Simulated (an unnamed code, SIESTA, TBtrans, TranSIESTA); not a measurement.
# Transport through 2 layers of Pd in Pt(100), on the host's in-plane sites

A study of how the conductance of 2 layers of Pd in Pt(100), on the host's in-plane sites changes with the level of theory. The current runs along the third cell vector; the first and last atoms are layers of the leads.

Main program and level: SIESTA 5.4.2, TranSIESTA 5.4.2, TBtrans 5.4.2 and the unnamed code; PBE, numerical atomic orbitals (DZP), PseudoDojo norm-conserving files converted to PSML; other levels are named step by step, in the first sound run; inputs show where later runs differ.

This is a report of a sequence of runs, with most program output left out.

In doubt: a PseudoDojo file used here is known to give poor structures and forces (steps 3, 4, 6, 7, 8), which bears on pressures, cells, forces and phonons.

## (1) The starting structure

The cell holds 14 atoms: 12 Pt and 2 Pd. Cell: a = 2.807 Å, b = 2.807 Å, c = 27.701 Å, α = 90.0°, β = 90.0°, γ = 90.0°. Regions: left electrode layer, 4 atoms (4 Pt); scattering region, 6 atoms (4 Pt and 2 Pd); right electrode layer, 4 atoms (4 Pt). The structure's axis is c.

As a file:

```xyz
14
Lattice="2.8072 0.0000 0.0000 0.0000 2.8072 0.0000 0.0000 0.0000 27.7007" Properties=species:S:1:pos:R:3 pbc="T T T"
Pt    0.0000    0.0000    0.9925
Pt    1.4036    1.4036    2.9775
Pt    0.0000    0.0000    4.9625
Pt    1.4036    1.4036    6.9475
Pt    0.0000    0.0000    8.9325
Pt    1.4036    1.4036   10.9175
Pd    0.0000    0.0000   12.8802
Pd    1.4036    1.4036   14.8205
Pt    0.0000    0.0000   16.7832
Pt    1.4036    1.4036   18.7682
Pt    0.0000    0.0000   20.7532
Pt    1.4036    1.4036   22.7382
Pt    0.0000    0.0000   24.7232
Pt    1.4036    1.4036   26.7082
```

## (2) Bulk run of the lead

First the electrode alone: a periodic run of one principal layer, saved for the self-energies. Its Fermi level is the reference for all that follows.

Contents of ELEC.fdf:

```
SystemLabel ELEC
NumberOfAtoms 4
NumberOfSpecies 2
%block ChemicalSpeciesLabel
  1 78 Pt
  2 46 Pd
%endblock ChemicalSpeciesLabel
LatticeConstant 1.0 Ang
%block LatticeVectors
  2.807214 0.000000 0.000000
  0.000000 2.807214 0.000000
  0.000000 0.000000 7.940000
%endblock LatticeVectors
AtomicCoordinatesFormat Ang
%block AtomicCoordinatesAndAtomicSpecies
  0.000000 0.000000 0.992500 1
  1.403607 1.403607 2.977500 1
  0.000000 0.000000 4.962500 1
  1.403607 1.403607 6.947500 1
%endblock AtomicCoordinatesAndAtomicSpecies
XC.Functional GGA
XC.Authors PBE
PAO.BasisSize DZP
PAO.EnergyShift 0.01 Ry
PAO.SplitNorm 0.15
Mesh.Cutoff 300 Ry
ElectronicTemperature 300 K
Spin non-polarized
MaxSCFIterations 200
SCF.MustConverge true
SCF.DM.Tolerance 0.0001
SCF.H.Tolerance 0.001 eV
SCF.Mixer.Method Pulay
SCF.Mixer.Weight 0.05
SCF.Mixer.History 10
WriteMullikenPop 1
%block kgrid.MonkhorstPack
  10 0 0 0.0
  0 10 0 0.0
  0 0 12 0.0
%endblock kgrid.MonkhorstPack
Diag.ParallelOverK true
TS.HS.Save true
TS.DE.Save true
```

Started as:

```sh
$ OMP_NUM_THREADS=1 mpirun -n 4 siesta ELEC.fdf > dzp.lead.out
```

Numbers from this step:

* free energy: -14209.9381 eV
* Fermi energy: -2.057 eV
* orbitals: 76
* largest coupling past the next principal layer: 0 eV

SIESTA lists orbital radii in bohr. The longest on the lead's atoms, 6.39 bohr, is 3.38 Å, so two such orbitals overlap up to 6.77 Å; the nearest atoms of layers two apart are 10.12 Å apart. The projectors of the pseudopotentials let the Hamiltonian reach a little farther than the overlap.

A principal layer may touch only the next one. The stored Hamiltonian has no element past the next layer.

## (3) Self-consistent junction, 0 V, case PBE, DZP

This step: PBE, numerical atomic orbitals (DZP), PseudoDojo norm-conserving files converted to PSML; open system by non-equilibrium Green functions (TranSIESTA 5.4.2).

Now the junction itself. A periodic cycle gives a start, then the density is found from Green functions with open boundaries, summed on a complex contour that starts below the deepest valence shell.

Contents of DEV.fdf:

```
SystemLabel DEV
NumberOfAtoms 14
NumberOfSpecies 2
%block ChemicalSpeciesLabel
  1 78 Pt
  2 46 Pd
%endblock ChemicalSpeciesLabel
LatticeConstant 1.0 Ang
%block LatticeVectors
  2.807214 0.000000 0.000000
  0.000000 2.807214 0.000000
  0.000000 0.000000 27.700678
%endblock LatticeVectors
AtomicCoordinatesFormat Ang
%block AtomicCoordinatesAndAtomicSpecies
  0.000000 0.000000 0.992500 1
  1.403607 1.403607 2.977500 1
  0.000000 0.000000 4.962500 1
  1.403607 1.403607 6.947500 1
  0.000000 0.000000 8.932500 1
  1.403607 1.403607 10.917500 1
  0.000000 0.000000 12.880170 2
  1.403607 1.403607 14.820509 2
  0.000000 0.000000 16.783178 1
  1.403607 1.403607 18.768178 1
  0.000000 0.000000 20.753178 1
  1.403607 1.403607 22.738178 1
  0.000000 0.000000 24.723178 1
  1.403607 1.403607 26.708178 1
%endblock AtomicCoordinatesAndAtomicSpecies
XC.Functional GGA
XC.Authors PBE
PAO.BasisSize DZP
PAO.EnergyShift 0.01 Ry
PAO.SplitNorm 0.15
Mesh.Cutoff 300 Ry
ElectronicTemperature 300 K
Spin non-polarized
MaxSCFIterations 200
SCF.MustConverge true
SCF.DM.Tolerance 0.002
SCF.H.Tolerance 0.03 eV
TS.SCF.DM.Tolerance 0.0001
TS.SCF.H.Tolerance 2.205e-04 Ry
SCF.Mixer.Method Pulay
SCF.Mixer.Weight 0.05
SCF.Mixer.History 10
WriteMullikenPop 1
%block kgrid.MonkhorstPack
  10 0 0 0.0
  0 10 0 0.0
  0 0 2 0.0
%endblock kgrid.MonkhorstPack
%block TS.Elecs
  Left
  Right
%endblock TS.Elecs
%block TS.Elec.Left
  HS ELEC.TSHS
  DM-init bulk
  chemical-potential Left
  semi-inf-direction -A3
  electrode-position 1
  bulk true
  Eta 0.0001 eV
  Out-of-core true
  tbt.Out-of-core false
%endblock TS.Elec.Left
%block TS.Elec.Right
  HS ELEC.TSHS
  DM-init bulk
  chemical-potential Right
  semi-inf-direction +A3
  electrode-position end -1
  bulk true
  Eta 0.0001 eV
  Out-of-core true
  tbt.Out-of-core false
%endblock TS.Elec.Right
%block TS.ChemPots
  Left
  Right
%endblock TS.ChemPots
%block TS.ChemPot.Left
  mu V/2
  contour.eq
    begin
      C-Left
      T-Left
    end
%endblock TS.ChemPot.Left
%block TS.Contour.C-Left
  part circle
  from -120.0 eV + V/2 to -10 kT + V/2
  points 40
  method g-legendre
%endblock TS.Contour.C-Left
%block TS.Contour.T-Left
  part tail
  from prev to inf
  points 10
  method g-fermi
%endblock TS.Contour.T-Left
%block TS.ChemPot.Right
  mu -V/2
  contour.eq
    begin
      C-Right
      T-Right
    end
%endblock TS.ChemPot.Right
%block TS.Contour.C-Right
  part circle
  from -120.0 eV - V/2 to -10 kT - V/2
  points 40
  method g-legendre
%endblock TS.Contour.C-Right
%block TS.Contour.T-Right
  part tail
  from prev to inf
  points 10
  method g-fermi
%endblock TS.Contour.T-Right
TS.Elecs.Neglect.Principal true
TS.Contours.Eq.Pole 2.5 eV
%block TS.Contours.nEq
  neq
%endblock TS.Contours.nEq
%block TS.Contour.nEq.neq
  part line
  from -|V|/2 - 5 kT to |V|/2 + 5 kT
  delta 0.02 eV
  method mid-rule
%endblock TS.Contour.nEq.neq
Diag.ParallelOverK true
SaveElectrostaticPotential true
DM.UseSaveDM true
SolutionMethod transiesta
TS.Voltage 0 eV
TS.SCF.dQ.Converge false
TS.Contours.nEq.Eta 0.005 eV
```

Started as:

```sh
$ OMP_NUM_THREADS=1 mpirun -n 4 siesta DEV.fdf > dzp.scf0.out
```

This step gave:

* orbitals: 266
* excess charge of the open region: 3.24e-4 e

The open region is not held to a fixed charge; it ends 3.2e-4 electron over neutrality, which is small.

## (4) Transmission at zero bias, case PBE, DZP

This step: PBE, numerical atomic orbitals (DZP), PseudoDojo norm-conserving files converted to PSML; open system by non-equilibrium Green functions (TBtrans 5.4.2).

With the Hamiltonian fixed, the transmission follows on an energy grid along the real axis; no further self-consistency is needed.

Contents of TBT.fdf:

```
TS.Voltage 0 eV
%block TBT.k
  18 0 0 0.0
  0 18 0 0.0
  0 0 1 0.0
%endblock TBT.k
%block TBT.Contour.line
  from -1.02 eV to 1.02 eV
  delta 0.04 eV
  method mid-rule
%endblock TBT.Contour.line
TBT.T.Bulk true
TBT.DOS.Gf true
TBT.T.Eig 0
TBT.Elecs.Eta 0.0001 eV
%include DEV.fdf
```

Started as:

```sh
$ OMP_NUM_THREADS=1 mpirun -n 4 tbtrans TBT.fdf > dzp.tbt0.out
```

This step gave:

| Item | Value |
| --- | --- |
| transmission at the Fermi level | 1.671 |
| open channels of the lead | 2.132 |
| conductance | 1.679 G₀ |
| conductance per area | 1.65e15 S/m² |
| thermopower | 13.66 μV/K |

One spin. Transmission against energy, zero at the Fermi level:

```csv
energy (eV),transmission
-1.000,1.75
-0.920,1.81
-0.800,1.73
-0.720,1.79
-0.600,1.86
-0.520,2.01
-0.440,2.14
-0.320,2.02
-0.240,2.22
-0.160,2.20
-0.040,1.84
0.000,1.67
0.040,1.53
0.160,1.18
0.240,0.968
0.320,0.901
0.440,0.738
0.520,0.714
0.600,0.715
0.720,0.714
0.800,0.725
0.920,0.736
1.000,0.759
```

At the mean Fermi level; k in fractions of b1, b2. Transmission by k, the first 40 of 164 rows:

```csv
k1,k2,weight,t
-0.4444,0,0.006173,3.55
-0.3889,0,0.006173,3.433
-0.3333,0,0.006173,2.711
-0.2778,0,0.006173,2.65
-0.2222,0,0.006173,2.357
-0.1667,0,0.006173,1.975
-0.1111,0,0.006173,1.994
-0.05556,0,0.006173,1.556
0,0,0.003086,3.565
0.5,0,0.003086,1.849
-0.4444,0.05556,0.006173,3.97e-6
-0.3889,0.05556,0.006173,1.714
-0.3333,0.05556,0.006173,0.9814
-0.2778,0.05556,0.006173,2.399
-0.2222,0.05556,0.006173,1.493
-0.1667,0.05556,0.006173,1.901
-0.1111,0.05556,0.006173,1.929
-0.05556,0.05556,0.006173,1.892
0,0.05556,0.006173,1.556
0.05556,0.05556,0.006173,1.892
0.1111,0.05556,0.006173,1.929
0.1667,0.05556,0.006173,1.901
0.2222,0.05556,0.006173,1.493
0.2778,0.05556,0.006173,2.399
0.3333,0.05556,0.006173,0.9814
0.3889,0.05556,0.006173,1.714
0.4444,0.05556,0.006173,3.97e-6
0.5,0.05556,0.006173,0.1394
-0.4444,0.1111,0.006173,1.389
-0.3889,0.1111,0.006173,1.585
-0.3333,0.1111,0.006173,0.9655
-0.2778,0.1111,0.006173,1.475
-0.2222,0.1111,0.006173,1.739
-0.1667,0.1111,0.006173,1.871
-0.1111,0.1111,0.006173,1.898
-0.05556,0.1111,0.006173,1.929
0,0.1111,0.006173,1.994
0.05556,0.1111,0.006173,1.929
0.1111,0.1111,0.006173,1.898
0.1667,0.1111,0.006173,1.871
```

Mulliken DOS an atom, one spin over height of the atomic layer and energy from the Fermi level.

Values in states/eV, 22 rows by 6 columns, each cell a mean:
```
0.22 0.17 0.12 0.12 0.17 0.22
0.16 0.14 0.11 0.11 0.14 0.16
0.14 0.12 0.10 0.10 0.12 0.14
0.11 0.11 0.10 0.10 0.11 0.11
0.11 0.11 0.10 0.10 0.11 0.11
0.12 0.11 0.10 0.10 0.11 0.12
0.23 0.21 0.17 0.17 0.21 0.23
0.41 0.39 0.30 0.30 0.39 0.41
0.89 0.60 0.47 0.47 0.60 0.89
0.85 0.78 0.54 0.54 0.78 0.85
1.12 0.97 0.78 0.78 0.97 1.12
1.24 1.15 1.10 1.10 1.15 1.24
1.21 1.25 1.39 1.39 1.25 1.21
0.94 0.98 1.11 1.11 0.98 0.94
0.73 0.84 0.97 0.97 0.84 0.73
0.73 0.85 1.03 1.03 0.85 0.73
0.70 0.69 0.85 0.85 0.69 0.70
0.56 0.57 0.68 0.68 0.57 0.56
0.46 0.50 0.63 0.63 0.50 0.46
0.58 0.70 0.90 0.90 0.70 0.58
0.64 0.63 0.69 0.69 0.63 0.64
0.66 0.73 1.08 1.08 0.73 0.66
```
Columns: height of the atomic layer (Å) from 8.93 to 18.8; rows upwards: energy from the Fermi level (eV) from -1 to 1.

One spin. The open channels of the lead by energy, zero at the Fermi level:

```csv
energy (eV),open channels of the lead
-1.000,2.07
-0.960,2.06
-0.880,2.05
-0.840,1.97
-0.800,1.91
-0.720,1.91
-0.680,1.86
-0.640,1.92
-0.560,2.15
-0.520,2.15
-0.440,2.34
-0.400,2.28
-0.360,2.18
-0.280,2.31
-0.240,2.43
-0.200,2.47
-0.120,2.33
-0.080,2.31
-0.040,2.33
0.000,2.13
0.040,1.95
0.080,1.90
0.120,1.66
0.200,1.35
0.240,1.22
0.280,1.09
0.360,1.10
0.400,0.904
0.440,0.891
0.520,0.781
0.560,0.781
0.640,0.781
0.680,0.781
0.720,0.781
0.800,0.830
0.840,0.855
0.880,0.855
0.960,0.907
1.000,0.977
```

One spin; device region. Density of states, device against energy, zero at the Fermi level; read off at these points:

```csv
energy (eV),"density of states, device (states/eV)"
-1.000,6.52
-0.960,3.77
-0.880,4.10
-0.840,3.90
-0.800,5.51
-0.720,3.19
-0.680,3.17
-0.640,3.12
-0.560,4.04
-0.520,4.61
-0.440,5.74
-0.400,4.56
-0.360,6.24
-0.280,5.54
-0.240,6.18
-0.200,6.18
-0.120,8.71
-0.080,6.34
-0.040,7.38
0.000,7.20
0.040,5.55
0.080,5.07
0.120,4.34
0.200,3.54
0.240,4.94
0.280,2.33
0.360,2.47
0.400,1.18
0.440,1.06
0.520,0.655
0.560,0.648
0.640,0.635
0.680,0.631
0.720,0.629
0.800,0.737
0.840,0.778
0.880,0.813
0.960,0.889
1.000,1.23
```

The conductance is 1.68 G0. By hand: With G0 = 2e²/h = 77.48 µS, G = 1.68 × 77.48 µS = 130 µS, a resistance of 7.69 kΩ a cell. Mott's formula S = −(π²k²T/3e) d ln T/dE has the factor 7.33 µV/K × eV at 300 K; T(−0.05 eV) = 1.861 and T(+0.05 eV) = 1.514 give a slope of -2.06 per eV and S ≈ 15.1 µV/K, against 13.7 from the full integral. Per area that is a resistance of 6.1e-4 Ω µm², or 0.127 fΩ m² once the contact resistance of the lead's 2.125 channels (thermal mean) is taken off.

## (5) The same cell by plane waves

This step: PBE, plane waves with PAW; transmission by layers (unnamed code).

Plane waves have no basis tied to the atoms, so this run checks the orbital bases from outside. It uses PAW potentials and a periodic cell whose end atoms stand for the leads. Level: PBE, plane waves with PAW; transmission by layers.

Contents of input.yaml:

```yaml
crystal:
  lattice:
    - [2.8072139213, 0.0, 0.0]
    - [0.0, 2.8072139213, 0.0]
    - [0.0, 0.0, 27.7006783877]
  atoms:
    - { symbol: Pt, position: [0.0, 0.0, 0.0358294474] }
    - { symbol: Pt, position: [0.5, 0.5, 0.1074883423] }
    - { symbol: Pt, position: [0.0, 0.0, 0.1791472371] }
    - { symbol: Pt, position: [0.5, 0.5, 0.250806132] }
    - { symbol: Pt, position: [0.0, 0.0, 0.3224650268] }
    - { symbol: Pt, position: [0.5, 0.5, 0.3941239217] }
    - { symbol: Pd, position: [0.0, 0.0, 0.4649766846] }
    - { symbol: Pd, position: [0.5, 0.5, 0.5350233154] }
    - { symbol: Pt, position: [0.0, 0.0, 0.6058760783] }
    - { symbol: Pt, position: [0.5, 0.5, 0.6775349732] }
    - { symbol: Pt, position: [0.0, 0.0, 0.749193868] }
    - { symbol: Pt, position: [0.5, 0.5, 0.8208527629] }
    - { symbol: Pt, position: [0.0, 0.0, 0.8925116577] }
    - { symbol: Pt, position: [0.5, 0.5, 0.9641705526] }
kpoints:
  mp_grid: { grid: [10, 10, 1] }
hamiltonian:
  xc: pbe
scf:
  occupations: { method: fermi_dirac, width: 0.05 }
output:
  transmission: { leads: [[0, 2]], e_range: [-1.0, 1.0], de: 0.04, kmesh: [18, 18] }
  write_potential: true
  write_density: true
  volumetric_format: npy
```

Started as:

```sh
$ dft run input.yaml --threads 4 --pin off --max-ram 14336MiB --backend cpu --events-out ev --progress --plain --runs-dir out
```

Run time: 1.8 min. Hardware: 4 threads; peak memory 1.1 GiB.

This step gave:

| Property | Result |
| --- | --- |
| free energy | -164221.9913 eV |
| transmission at the Fermi level | 1.695 |

One spin. The transmission by energy, zero at the Fermi level:

energy (eV), transmission and a bar from the least value:
```
   -1.000       1.77 #####################
   -0.920       1.73 #####################
   -0.800       1.75 #####################
   -0.720       1.78 ######################
   -0.600       1.86 #######################
   -0.520       2.02 ##########################
   -0.480       2.12 #############################
   -0.440       2.12 #############################
   -0.320       2.00 ##########################
   -0.240       2.19 ##############################
   -0.160       2.13 #############################
   -0.040       1.85 #######################
    0.000       1.69 ####################
    0.040       1.61 ##################
    0.160       1.19 #########
    0.240       0.97 #####
    0.320       0.94 ####
    0.440       0.77 #
    0.520       0.73 
    0.600       0.73 
    0.720       0.73 
    0.800       0.75 
    0.920       0.77 #
    1.000       0.75 #
```

One spin. Open channels of the lead against energy, zero at the Fermi level:

energy (eV), open channels of the lead and a bar from the least value:
```
   -1.000       2.04 ######################
   -0.960       2.11 #######################
   -0.880       1.95 #####################
   -0.840       1.86 ###################
   -0.800       1.86 ###################
   -0.720       1.86 ###################
   -0.680       1.83 ##################
   -0.640       1.96 #####################
   -0.560       2.10 #######################
   -0.520       2.16 ########################
   -0.440       2.30 ###########################
   -0.400       2.23 ##########################
   -0.360       2.16 ########################
   -0.280       2.37 ############################
   -0.240       2.40 ############################
   -0.200       2.48 ##############################
   -0.120       2.36 ############################
   -0.080       2.30 ###########################
   -0.040       2.35 ############################
    0.000       2.15 ########################
    0.040       2.08 #######################
    0.080       1.90 ####################
    0.120       1.66 ###############
    0.200       1.35 ##########
    0.240       1.23 ########
    0.280       1.14 ######
    0.360       1.10 ######
    0.400       1.10 ######
    0.440       0.89 ##
    0.520       0.78 
    0.560       0.78 
    0.640       0.78 
    0.680       0.78 
    0.720       0.83 #
    0.800       0.85 #
    0.840       0.88 ##
    0.880       0.90 ##
    0.960       1.00 ####
    1.000       0.92 ##
```

The transmission at the Fermi level is 1.69.

At the Fermi level the transmission is 1.69.

## (6) The junction at zero bias, case two zetas on s and p semicore shells

This step: PBE, numerical atomic orbitals (DZP), PseudoDojo norm-conserving files converted to PSML; open system by non-equilibrium Green functions (TranSIESTA 5.4.2).

Changed here: two zetas on s and p semicore shells. A second zeta on the semicore shells lowers the energy and can shift d bands. The electrode was run again at this level first.

DEV.fdf: that of step 3 with these lines changed.

```diff
@@ -48,2 +48,22 @@
 WriteMullikenPop 1
+%block PAO.Basis
+Pt 4
+  n=5 0 2
+    0.0 0.0
+  n=6 0 2 P 1
+    0.0 0.0
+  n=5 1 2
+    0.0 0.0
+  n=5 2 2
+    0.0 0.0
+Pd 4
+  n=4 0 2
+    0.0 0.0
+  n=5 0 2 P 1
+    0.0 0.0
+  n=4 1 2
+    0.0 0.0
+  n=4 2 2
+    0.0 0.0
+%endblock PAO.Basis
 %block kgrid.MonkhorstPack
```

Started as:

```sh
$ OMP_NUM_THREADS=1 mpirun -n 4 siesta DEV.fdf > semicore.scf0.out
```

The open region is not held to a fixed charge; it ends 6.0e-5 electron over neutrality, which is small.

## (7) T(E) at 0 V, case two zetas on s and p semicore shells

This step: PBE, numerical atomic orbitals (DZP), PseudoDojo norm-conserving files converted to PSML; open system by non-equilibrium Green functions (TBtrans 5.4.2).

TBT.fdf is that of step 4.

Started as:

```sh
$ OMP_NUM_THREADS=1 mpirun -n 4 tbtrans TBT.fdf > semicore.tbt0.out
```

One spin. Transmission against energy, zero at the Fermi level:

energy (eV), transmission and a bar from the least value:
```
   -1.000       1.75 #####################
   -0.920       1.80 ######################
   -0.800       1.74 ####################
   -0.720       1.79 #####################
   -0.600       1.89 #######################
   -0.520       2.02 ##########################
   -0.440       2.13 ############################
   -0.320       2.02 ##########################
   -0.240       2.22 ##############################
   -0.160       2.22 ##############################
   -0.040       1.87 #######################
    0.000       1.71 ####################
    0.040       1.55 #################
    0.160       1.19 #########
    0.240       0.98 #####
    0.320       0.93 ####
    0.440       0.76 #
    0.520       0.72 
    0.600       0.72 
    0.720       0.72 
    0.800       0.73 
    0.920       0.75 #
    1.000       0.76 #
```

The conductance is 1.71 G0, 1.6 % over that of the case PBE, DZP. Per area that is a resistance of 6.0e-4 Ω µm², or 0.123 fΩ m² once the contact resistance of the lead's 2.152 channels (thermal mean) is taken off.

## (8) Self-consistent junction, 0 V, case energy shift 0.02 Ry

This step: PBE, numerical atomic orbitals (DZP), PseudoDojo norm-conserving files converted to PSML; open system by non-equilibrium Green functions (TranSIESTA 5.4.2).

Changed here: energy shift 0.02 Ry. The energy shift sets how far the orbitals reach: a smaller one gives longer tails, which matter for tunnelling. The electrode was run again at this level first.

DEV.fdf: that of step 6 with these lines changed.

```diff
@@ -33,3 +33,3 @@
 PAO.BasisSize DZP
-PAO.EnergyShift 0.01 Ry
+PAO.EnergyShift 0.02 Ry
 PAO.SplitNorm 0.15
@@ -48,22 +48,2 @@
 WriteMullikenPop 1
-%block PAO.Basis
-Pt 4
-  n=5 0 2
-    0.0 0.0
-  n=6 0 2 P 1
-    0.0 0.0
-  n=5 1 2
-    0.0 0.0
-  n=5 2 2
-    0.0 0.0
-Pd 4
-  n=4 0 2
-    0.0 0.0
-  n=5 0 2 P 1
-    0.0 0.0
-  n=4 1 2
-    0.0 0.0
-  n=4 2 2
-    0.0 0.0
-%endblock PAO.Basis
 %block kgrid.MonkhorstPack
```

Started as:

```sh
$ OMP_NUM_THREADS=1 mpirun -n 4 siesta DEV.fdf > short.scf0.out
```

The open region is not held to a fixed charge; it ends 2.9e-4 electron over neutrality, which is small.

[end of part 1 of 2]

[Logs are printed without paths, hosts, clocks, repeated set-up lines and the standing remarks that a program may print on its own settings, such as how far it seeks lower states.]

[Hosts, paths, dates, database ids (printed as entryN), source tags and the programs' standing remarks are cut or masked in the printed files.]
